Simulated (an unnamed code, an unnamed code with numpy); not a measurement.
## LuInN2 (invented, alpha-NaFeO2 type): pressure against V/V0, fitted and tested on a withheld row

System: LuInN2 (invented, alpha-NaFeO2 type), 1 In, 1 Lu and 2 N in the cell, space group R-3m. Cell as run: a = 5.706, b = 5.706, c = 5.706 Å, angles 34.5, 34.5, 34.5°, 4 atoms. From the study “LuInN2 (invented, alpha-NaFeO2 type): band edges against volume”.

Method: DFT PBE, scalar-relativistic, plane waves, PAW (unnamed code). Settings shared by all rows: cutoff 420 eV, 9×9×9 k-mesh. A parabola through the 4 points from -8.4 to 5.4 GPa with the conduction minimum at Γ gives a gap of 1.21 eV and a slope of 40 meV/GPa at zero pressure. Semilocal functionals usually give gaps that are too small, and light masses that are too light along with them. Spin–orbit coupling is left out, which can shift and split bands of the heavier elements. The structure was built on a prototype and is not known to exist; its stability against other structures was not tested.

The table, with one value held back:

| V/V0 | pressure (GPa) |
| --- | --- |
| 0.85 | 38.60 |
| 0.9 | ? |
| 0.94 | 11.75 |
| 0.97 | 5.39 |
| 1 | 0.00 |
| 1.03 | -4.57 |
| 1.06 | -8.43 |

Choose a law, fit it, and give the withheld pressure (V/V0 = 0.9).

**Law.** The bulk modulus is B = −dP/d ln V, and it changes with volume, so the pressure is fitted as a parabola in u = ln(V/0.97). In symbols, P = c0 + c1 u + c2 u², with pressure in GPa.

**Fit.** Least squares on 6 rows gives c0 = 5.3762, c1 = -193.425 and c2 = 438.717.

| V/V0 | u | computed | fit | computed − fit |
| --- | --- | --- | --- | --- |
| 0.85 | -0.13206 | 38.60 | 38.571 | 0.029 |
| 0.94 | -0.031416 | 11.75 | 11.886 | -0.136 |
| 0.97 | 0 | 5.39 | 5.376 | 0.014 |
| 1 | 0.030459 | 0.00 | -0.108 | 0.108 |
| 1.03 | 0.060018 | -4.57 | -4.652 | 0.082 |
| 1.06 | 0.088728 | -8.43 | -8.332 | -0.098 |

At V = 0.97, where u = 0, the slope gives B = −dP/d ln V = 193 GPa. The fit crosses zero pressure at u = 0.0298, V = 0.9994.

**Prediction.** At V/V0 = 0.9, u = -0.074901, so the law predicts 22.325 GPa. The computed value is 22.05 GPa, 0.275 below the prediction (1.2 % of it). The row lies between fitted rows, so this is an interpolation. The miss is 3.1 times the rms residual of the fit, 0.089.

Wall times in the study that this comes from, which may hold more runs than are used here (unnamed code, PBE, LuInN2, 4 atoms, cutoff 420 eV), all on 4 threads of Arm Neoverse V2, shared host:

| run | k-mesh | dense mesh | runs | wall time |
| --- | --- | --- | --- | --- |
| SCF | 6×6×6 | – | 1 | 0.76 s |
| cell relaxation | 9×9×9 | – | 9 | 9.1 to 14 s each |
| SCF, dense-mesh levels and bands, from a saved state | 9×9×9 | 18×18×18 | 7 | 8 to 9.7 s each |
| SCF and states at listed k-points, from a saved state | 9×9×9 | – | 21 | 2 to 4.6 s each |

[Hosts, paths, dates, database ids (printed as entryN), source tags and the programs' standing remarks are cut or masked in the printed files.]
